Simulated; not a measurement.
## Li on Al(111): change of the work function

How does Li on the fcc site change the work function of Al(111) as the layer fills?

Method: plane-wave DFT, PBE, built-in PAW.

## (1) The starting structure

The cell holds 4 atoms: 4 Al. Cell: a = 2.864 Å, b = 2.864 Å, c = 25.015 Å, α = 90.0°, β = 90.0°, γ = 60.0°. Vacuum lies along c.

## (2) The clean slab

The bare slab comes first, as the zero from which every change is counted. The two lowest layers are held at bulk places and the upper ones relax. The dipole correction removes the false field that a one-sided slab makes across the periodic vacuum, so each face gets a flat vacuum level of its own.

Contents of input.yaml:

```yaml
crystal:
  lattice:
    - [2.8637824638, 0.0, 0.0]
    - [1.4318912319, 2.4801083646, 0.0]
    - [0.0, 0.0, 25.0148057707]
  atoms:
    - { symbol: Al, position: [0.0, 0.0, 0.3597869231] }
    - { symbol: Al, position: [0.3333333333, 0.3333333333, 0.4532623077] }
    - { symbol: Al, position: [0.6666666667, 0.6666666667, 0.5467376923] }
    - { symbol: Al, position: [0.0, 0.0, 0.6402130769] }
kpoints:
  mp_grid: { grid: [12, 12, 1] }
hamiltonian:
  xc: pbe
scf:
  occupations: { method: fermi_dirac, width: 0.1 }
  convergence: { dr2_threshold: 1.0e-08 }
efield:
  axis: 3
  dipole_correction: true
  ramp_position: 0.97
  ramp_width: 0.06
relax:
  f_tol: 0.02
  max_steps: 60
  constraints: [{ sites: [0, 1] }]
output:
  write_potential: true
  write_density: true
  volumetric_format: npy
```

The run is started by

```
$ dft run input.yaml --threads 2 --pin off --max-ram 4096MiB --backend cpu --events-out ev --progress --plain --runs-dir out
```

Numbers of over 12 decimals in the logs are rounded to 6 here.

Output:

```text
Engine: dft, x86_64-unknown-linux-gnu
Pseudopotentials: kind: paw
Pseudopotential: Al, paw, valence charge 3, recommended cutoff 420 eV (normal), Al.paw
Functional definition: PBE
  parameter kappa = 0.804
  parameter beta = 0.066725
  exchange = pbe_x(kappa = kappa, mu = beta*pi^2/3)
  correlation = pbe_c(beta = beta)
Crystal: 4 atoms, lattice volume = 177.667 Å³
Basis set: ecut = 420 eV, 3467 PW (Γ), exchange–correlation on 40×40×360 points (8 copies of the dense FFT grid, shifted against one another)
Bands: 10, of which v1, the nominal top of the filled ones, is band 6 counted from 1 (5 counted from 0)
Symmetry: 6 space group operations
k-points: 19 of 144 (time reversal used)
Non-local potential: Al, projectors of the file, l = 0: 2, l = 1: 2, l = 2: 1
PAW form: soft (Blöchl's): semilocal exchange-correlation on the pseudo side does not see the compensation charge
PAW one-centre angular grid: Al, 110 points (default); XC on 64 Gauss nodes
Initial density: superposition of atomic densities (neutral atoms: chi_scale 0, normalization atom), corrected by the library's trained network
Initial wavefunctions: pseudopotential atomic-orbital guess
Functional: x = pbe(κ = 0.804, μ = 0.219515), c = pbe(β = 0.066725)
SCF iter   1: F=—  HF=-2149.281065 eV  |F-HF|=—  |Δ(HF+E_count)|=         —  Δρ=1.37e-3  dr2=4.13e-2  ethr=1.77e-3  p=0.000 e·Å  D=3.75e-14 V/Å  ΔV_dip=-0.00 eV  dr2_dipole=1.23e-6  V_vac-E_F(+/−)=3.96/3.96 eV  ⟨swp⟩=8.2  Hψ=1709  notcnv=0
efield: sawtooth ramp at fractional position 0.9700 (set: `efield.ramp_position`, or a place that a band, a saddle search or an elastic batch's reference lends), width 0.0600; the density the first Hamiltonian is built on has a dipole p = 0.000 e·Å; the dipole correction subtracts the counter field D = 3.75e-14 V/Å, which shifts the + side's vacuum level by -0.00 eV against the − side's; the planar-averaged density in the ramp window peaks in size at 6.8e-6 e/Å³
preconditioner: auto → LDOS  [metal: Δε(μ)=0.035 eV  Ē_g=6.481 eV  σ=0.100 eV  W_gap=0.09  n_scr=12 (ndim 8)  ℏωp=9.7 eV  f_vac=0.517  D(μ)=1.93/eV (n_scr^D=10)  β→1.0]
SCF iter   2: F=—  HF=-2149.278663 eV  |F-HF|=—  |Δ(HF+E_count)|=   2.40e-3  Δρ=4.15e-4  dr2=5.50e-4  ethr=3.44e-4  p=-0.000 e·Å  D=-2.16e-5 V/Å  ΔV_dip=0.00 eV  dr2_dipole=9.76e-7  V_vac-E_F(+/−)=4.05/4.05 eV  ⟨swp⟩=1.4  Hψ=364  notcnv=0
SCF iter   3: F=—  HF=-2149.278781 eV  |F-HF|=—  |Δ(HF+E_count)|=   1.19e-4  Δρ=1.46e-4  dr2=1.74e-4  ethr=4.59e-6  p=-0.000 e·Å  D=-1.13e-5 V/Å  ΔV_dip=0.00 eV  dr2_dipole=2.70e-9  V_vac-E_F(+/−)=4.05/4.05 eV  ⟨swp⟩=2.3  Hψ=349  notcnv=0
SCF iter   4: F=—  HF=-2149.278775 eV  |F-HF|=—  |Δ(HF+E_count)|=   6.07e-6  Δρ=2.72e-5  dr2=6.01e-6  ethr=1.45e-6  p=-0.000 e·Å  D=-4.98e-6 V/Å  ΔV_dip=0.00 eV  dr2_dipole=2.19e-9  V_vac-E_F(+/−)=4.05/4.05 eV  ⟨swp⟩=2.6  Hψ=311  notcnv=0
SCF iter   5: F=—  HF=-2149.278723 eV  |F-HF|=—  |Δ(HF+E_count)|=   5.28e-5  Δρ=8.22e-6  dr2=2.23e-7  ethr=5.01e-8  p=-0.000 e·Å  D=-2.02e-6 V/Å  ΔV_dip=0.00 eV  dr2_dipole=6.39e-11  V_vac-E_F(+/−)=4.05/4.05 eV  ⟨swp⟩=2.3  Hψ=315  notcnv=0
SCF iter   6: F=—  HF=-2149.278723 eV  |F-HF|=—  |Δ(HF+E_count)|=   3.20e-7  Δρ=1.90e-6  dr2=2.67e-8  ethr=1.85e-9  p=-0.000 e·Å  D=-6.64e-7 V/Å  ΔV_dip=0.00 eV  dr2_dipole=1.35e-13  V_vac-E_F(+/−)=4.05/4.05 eV  ⟨swp⟩=2.4  Hψ=314  notcnv=0
SCF iter   7: F=-2149.278723 eV  HF=-2149.278723 eV  |F-HF|=4.16e-9  |Δ(HF+E_count)|=   1.70e-8  Δρ=3.91e-7  dr2=9.26e-10  ethr=8.33e-11  p=-0.000 e·Å  D=-6.76e-8 V/Å  ΔV_dip=0.00 eV  dr2_dipole=4.83e-13  V_vac-E_F(+/−)=4.05/4.05 eV  ⟨swp⟩=9.1  Hψ=1233  notcnv=0
SCF 1 converged in 7 iterations: F = -2149.278723 eV  dr2 = 9.26e-10
  greatest PAW one-centre occupation: 0.462 electrons in one spin orbital (limit 2), on the Al atom at site 0 (counted from 0), in its partial waves of l = 0
relax step   1: F+E_penalty+E_count = -2149.27872285 eV  Δ(F+E_penalty+E_count) = +0.000e0 eV  max|allowed force component| = 1.320e-1 eV/Å  Δτ_max = 0.0000 Å  (7 SCF iters, accepted)
Initial density: handed on by an earlier stage of this run
Initial wavefunctions: those handed on with the density
iter 1 solved again at ethr=3.27e-4 eV; its pass at ethr=3.10e-3 eV (dr2=3.92e-2 eV) is discarded
SCF iter   1: F=—  HF=-2149.285073 eV  |F-HF|=—  |Δ(HF+E_count)|=         —  Δρ=1.34e-3  dr2=3.83e-2  ethr=3.27e-4  p=-0.000 e·Å  D=-6.98e-8 V/Å  ΔV_dip=0.00 eV  dr2_dipole=4.72e-3  V_vac-E_F(+/−)=4.05/4.05 eV  ⟨swp⟩=1.2  Hψ=1170  notcnv=0
efield: sawtooth ramp at fractional position 0.9700 (set: `efield.ramp_position`, or a place that a band, a saddle search or an elastic batch's reference lends), width 0.0600; the density the first Hamiltonian is built on has a dipole p = -0.000 e·Å; the dipole correction subtracts the counter field D = -6.98e-8 V/Å, which shifts the + side's vacuum level by +0.00 eV against the − side's; the planar-averaged density in the ramp window peaks in size at 1.7e-7 e/Å³
preconditioner: auto → LDOS  [metal: Δε(μ)=0.063 eV  Ē_g=6.503 eV  σ=0.100 eV  W_gap=0.15  n_scr=12 (ndim 8)  ℏωp=9.7 eV  f_vac=0.521  D(μ)=1.95/eV (n_scr^D=10)  β→1.0]
SCF iter   2: F=—  HF=-2149.281981 eV  |F-HF|=—  |Δ(HF+E_count)|=   3.09e-3  Δρ=4.25e-4  dr2=1.25e-3  ethr=3.19e-4  p=0.000 e·Å  D=1.79e-7 V/Å  ΔV_dip=-0.00 eV  dr2_dipole=2.59e-4  V_vac-E_F(+/−)=4.03/4.03 eV  ⟨swp⟩=2.1  Hψ=258  notcnv=0
SCF iter   3: F=—  HF=-2149.281849 eV  |F-HF|=—  |Δ(HF+E_count)|=   1.32e-4  Δρ=1.92e-4  dr2=2.96e-4  ethr=1.04e-5  p=0.000 e·Å  D=6.48e-5 V/Å  ΔV_dip=-0.00 eV  dr2_dipole=1.61e-6  V_vac-E_F(+/−)=4.02/4.02 eV  ⟨swp⟩=2.4  Hψ=337  notcnv=0
SCF iter   4: F=—  HF=-2149.281822 eV  |F-HF|=—  |Δ(HF+E_count)|=   2.74e-5  Δρ=2.12e-5  dr2=3.32e-6  ethr=2.46e-6  p=0.000 e·Å  D=8.41e-5 V/Å  ΔV_dip=-0.00 eV  dr2_dipole=8.87e-8  V_vac-E_F(+/−)=4.02/4.02 eV  ⟨swp⟩=2.3  Hψ=272  notcnv=0
SCF iter   5: F=—  HF=-2149.281817 eV  |F-HF|=—  |Δ(HF+E_count)|=   5.24e-6  Δρ=7.09e-6  dr2=1.96e-7  ethr=2.77e-8  p=0.000 e·Å  D=7.28e-5 V/Å  ΔV_dip=-0.00 eV  dr2_dipole=1.98e-8  V_vac-E_F(+/−)=4.02/4.02 eV  ⟨swp⟩=2.4  Hψ=343  notcnv=0
SCF iter   6: F=—  HF=-2149.281817 eV  |F-HF|=—  |Δ(HF+E_count)|=   1.41e-7  Δρ=1.36e-6  dr2=1.12e-8  ethr=1.64e-9  p=0.000 e·Å  D=6.54e-5 V/Å  ΔV_dip=-0.00 eV  dr2_dipole=2.25e-11  V_vac-E_F(+/−)=4.02/4.02 eV  ⟨swp⟩=2.5  Hψ=297  notcnv=0
SCF iter   7: F=-2149.281817 eV  HF=-2149.281817 eV  |F-HF|=2.25e-9  |Δ(HF+E_count)|=   5.34e-9  Δρ=3.43e-7  dr2=9.02e-10  ethr=8.33e-11  p=0.000 e·Å  D=6.31e-5 V/Å  ΔV_dip=-0.00 eV  dr2_dipole=1.78e-13  V_vac-E_F(+/−)=4.02/4.02 eV  ⟨swp⟩=9.1  Hψ=1237  notcnv=0
SCF 2 converged in 7 iterations: F = -2149.281817 eV  dr2 = 9.02e-10
  greatest PAW one-centre occupation: 0.463 electrons in one spin orbital (limit 2), on the Al atom at site 3 (counted from 0), in its partial waves of l = 0
relax step   2: F+E_penalty+E_count = -2149.28181683 eV  Δ(F+E_penalty+E_count) = -3.094e-3 eV  max|allowed force component| = 5.697e-2 eV/Å  Δτ_max = 0.0619 Å  (7 SCF iters, accepted)
SCF iter   1: F=—  HF=-2149.282212 eV  |F-HF|=—  |Δ(HF+E_count)|=         —  Δρ=2.15e-4  dr2=1.06e-3  ethr=4.10e-5  p=0.000 e·Å  D=6.31e-5 V/Å  ΔV_dip=-0.00 eV  dr2_dipole=1.83e-4  V_vac-E_F(+/−)=4.02/4.02 eV  ⟨swp⟩=2.3  Hψ=665  notcnv=0
efield: sawtooth ramp at fractional position 0.9700 (set: `efield.ramp_position`, or a place that a band, a saddle search or an elastic batch's reference lends), width 0.0600; the density the first Hamiltonian is built on has a dipole p = 0.000 e·Å; the dipole correction subtracts the counter field D = 6.31e-5 V/Å, which shifts the + side's vacuum level by -0.00 eV against the − side's; the planar-averaged density in the ramp window peaks in size at 5.2e-8 e/Å³
preconditioner: auto → LDOS  [metal: Δε(μ)=0.068 eV  Ē_g=6.492 eV  σ=0.100 eV  W_gap=0.16  n_scr=12 (ndim 8)  ℏωp=9.7 eV  f_vac=0.520  D(μ)=1.91/eV (n_scr^D=10)  β→1.0]
SCF iter   2: F=—  HF=-2149.282108 eV  |F-HF|=—  |Δ(HF+E_count)|=   1.04e-4  Δρ=1.28e-4  dr2=8.40e-5  ethr=8.83e-6  p=0.000 e·Å  D=7.97e-5 V/Å  ΔV_dip=-0.00 eV  dr2_dipole=8.17e-7  V_vac-E_F(+/−)=4.02/4.02 eV  ⟨swp⟩=1.6  Hψ=363  notcnv=0
SCF iter   3: F=—  HF=-2149.282096 eV  |F-HF|=—  |Δ(HF+E_count)|=   1.24e-5  Δρ=2.29e-5  dr2=9.95e-6  ethr=7.00e-7  p=-0.000 e·Å  D=-1.38e-5 V/Å  ΔV_dip=0.00 eV  dr2_dipole=1.95e-6  V_vac-E_F(+/−)=4.02/4.02 eV  ⟨swp⟩=2.7  Hψ=381  notcnv=0
SCF iter   4: F=—  HF=-2149.282096 eV  |F-HF|=—  |Δ(HF+E_count)|=   4.03e-7  Δρ=5.61e-6  dr2=6.74e-7  ethr=8.29e-8  p=-0.000 e·Å  D=-3.55e-5 V/Å  ΔV_dip=0.00 eV  dr2_dipole=1.17e-7  V_vac-E_F(+/−)=4.02/4.02 eV  ⟨swp⟩=1.4  Hψ=224  notcnv=0
SCF iter   5: F=-2149.282096 eV  HF=-2149.282096 eV  |F-HF|=7.81e-9  |Δ(HF+E_count)|=   4.75e-8  Δρ=9.72e-7  dr2=3.57e-9  ethr=8.33e-11  p=-0.000 e·Å  D=-4.17e-5 V/Å  ΔV_dip=0.00 eV  dr2_dipole=4.95e-10  V_vac-E_F(+/−)=4.02/4.02 eV  ⟨swp⟩=8.5  Hψ=1456  notcnv=0
SCF 3 converged in 5 iterations: F = -2149.282096 eV  dr2 = 3.57e-9
  greatest PAW one-centre occupation: 0.463 electrons in one spin orbital (limit 2), on the Al atom at site 0 (counted from 0), in its partial waves of l = 0
relax step   3: F+E_penalty+E_count = -2149.28209604 eV  Δ(F+E_penalty+E_count) = -2.792e-4 eV  max|allowed force component| = 2.389e-3 eV/Å  Δτ_max = 0.0093 Å  (5 SCF iters, accepted)
NSCF: frozen V_eff on 19 k-points
the band table was solved once a step of the walk had ended and its energy, with any forces and stress, was formed, with the checks that follow a solve (2035 applications of the Hamiltonian). They found nothing against the state; the energy, forces and stress were not computed again (output.eigenvalues in the input reference)
WARN: The input density's exchange-correlation potential varies sharply where the density is thin. Do not read a vacuum level from v_tot or v_xc, or from such a field of the output density. On a cell that repeats whose density bears no net charge and no dipole along the vacuum's axis use v_es (v_loc + v_h of the components); under efield.dipole_correction with no amplitude use v_es + v_field, which holds any external [...]
SCF converged after 5 iterations
Free energy (F): -2149.282096 eV
Harris-Foulkes:  -2149.282096 eV  (|F-HF|=7.81e-9)
Internal energy: -2149.219587 eV  (E = F + TS)
E sigma→0 (E₀):  -2149.250841 eV
Entropy (-TS):   -0.062509 eV (-15.627 meV/atom)
Fermi energy:    0.479266 eV
Dipole field:    D = -0.000073 V/Å  (p = -0.000072 e·Å, saw-weighted, corrected)
Work function:   Φ+ = 4.0205 eV   Φ− = 4.0187 eV
Levels:          The Fermi level and band energies are counted from a zero that moves with the ramp; work functions are not
--- Per-component energies (eV) ---
  E_band       = -44.413710
  E_kinetic    = 87.546439
  E_local      = -3014.590175  (includes V_loc(G=0)·N_el)
  E_nonlocal   = 41.703702
  E_hartree    = 1484.218618
  E_xc         = -156.809171
  E_vxc        = -112.957825  (∫ρ·V_xc dr)
  E_paw        = -1869.225999  (= ΣΔE_a)
  E_vpaw       = -14.554873  (= ΣTr[D̂ρ^β])
  E_aug_tail   = -0.000009  (compensation charges beyond the density's cutoff)
  E_efield     = 0.000000  (sawtooth field / dipole correction)
  E_vefield    = -0.000024  (∫n·V_field dr)
  E_ewald      = 1277.937009
  E_smearing   = -0.062509  (= −TS)
  E_closure    = -0.000000  (closes the sum)
  Σ components = -2149.282096   (vs F -2149.282096, Δ=0.00e0)
--- Forces (eV/Å), atoms counted from 1 ---
  atom   1  Al     0.00000000     0.00000000     0.01001895
  atom   2  Al     0.00000000     0.00000000    -0.01099815
  atom   3  Al     0.00000000     0.00000000    -0.00139928
  atom   4  Al    -0.00000000    -0.00000000     0.00238923
  max |Σ_I F_I| component: 1.08e-5 eV/Å
--- Band table (eV; the first three rows and the last of 19) ---
  k-point 0: bands = ["-10.3221", "-9.2285", "-7.6200", "-5.3461", "-2.8883", "0.0394", "2.5925", "4.0136", "4.4355", "5.4494"]
  k-point 1: bands = ["-10.1555", "-9.0628", "-7.4556", "-5.1818", "-2.7320", "0.1950", "2.7478", "4.1769", "4.6017", "5.6108"]
  k-point 2: bands = ["-9.6568", "-8.5668", "-6.9634", "-4.6912", "-2.2635", "0.6555", "3.1920", "4.6420", "5.0801", "5.6506"]
  k-point 18: bands = ["-2.6054", "-2.5276", "-2.5272", "-1.6010", "-1.5972", "-1.4746", "-0.1635", "-0.1632", "0.8321", "2.3628"]
--- Relaxed structure (3 steps of the walk, 3 accepted, 0 SCFs on fresh bases) ---
  F+E_penalty+E_count = -2149.28209604 eV   max|allowed force component| = 2.389e-3 eV/Å
  atoms:
    - { symbol: Al, position: [0.0, 0.0, 0.3597869231] }
    - { symbol: Al, position: [0.333333, 0.333333, 0.453262] }
    - { symbol: Al, position: [0.666667, 0.666667, 0.544636] }
    - { symbol: Al, position: [0, 0, 0.637923] }
```

Wall time 5.5 s (2 threads of Intel Xeon Platinum 8259CL at 2.50GHz (Skylake/Cascade Lake), shared host); peak memory 0.43 GiB.

The steps of the relaxation:

```
step  energy less that of the first step (eV)  largest force component (eV/Å)
   1                                   0.0000                          0.1320
   2                                  -0.0031                          0.0570
   3                                  -0.0034                          0.0024
```

Forces are held to the 6 operations that the run works with; a distortion that breaks them can't arise in this run.

The atoms that moved most (Å):

```
atom     dx     dy      dz  length
 Al4  0.000  0.000  -0.057   0.057
 Al3  0.000  0.000  -0.053   0.053
```

Numbers from this step:

| Item | Value |
| --- | --- |
| energy at zero smearing | -2149.2508 eV |
| work function, upper face | 4.021 eV |
| dipole along the normal | -7.22e-5 e·Å |

Running mean over 2.338 Å of the planar mean; the ramp of the sawtooth is left out. The electron's electrostatic potential energy less the Fermi level by z:

z (Å), electron's electrostatic potential energy less the Fermi level (eV) and a bar from the least value:
```
      3.5       4.02 ##############################
      4.0       4.02 ##############################
      4.5       4.02 ##############################
      5.0       4.01 ##############################
      5.5       3.99 ##############################
      6.0       3.92 ##############################
      6.5       3.69 #############################
      7.0       2.91 ##########################
      7.5       1.00 ####################
      8.0      -1.37 ############
      8.5      -3.48 #####
      9.0      -4.40 #
      9.5      -4.56 #
     10.0      -4.58 #
     10.5      -4.60 #
     11.0      -4.61 #
     11.5      -4.65 #
     12.0      -4.78 
     12.5      -4.81 
     13.0      -4.77 
     13.5      -4.65 #
     14.0      -4.62 #
     14.5      -4.62 #
     15.0      -4.59 #
     15.5      -4.56 #
     16.0      -4.37 #
     16.5      -3.33 #####
     17.0      -1.17 ############
     17.5       1.19 ####################
     18.0       3.02 ###########################
     18.5       3.72 #############################
     19.0       3.93 ##############################
     19.5       3.99 ##############################
     20.0       4.01 ##############################
     20.5       4.02 ##############################
     21.0       4.02 ##############################
     21.5       4.02 ##############################
```

The relaxation took 3 steps and lowered the energy by 0.0034 eV; the largest force on the free atoms ends at 0.0024 eV/Å.

The work function of the upper face is 4.02 eV.

[end of part 1 of 4]

[Logs are printed without paths, hosts, clocks, repeated set-up lines and the standing remarks that a program may print on its own settings, such as how far it seeks lower states.]

[Hosts, paths, dates, database ids (printed as entryN), source tags and the programs' standing remarks are cut or masked in the printed files.]

[Maps of the electrostatic potential energy from the program leave out the sawtooth potential of an applied field or a dipole correction, so their vacuum need not be flat; planar profiles and work functions include it.]
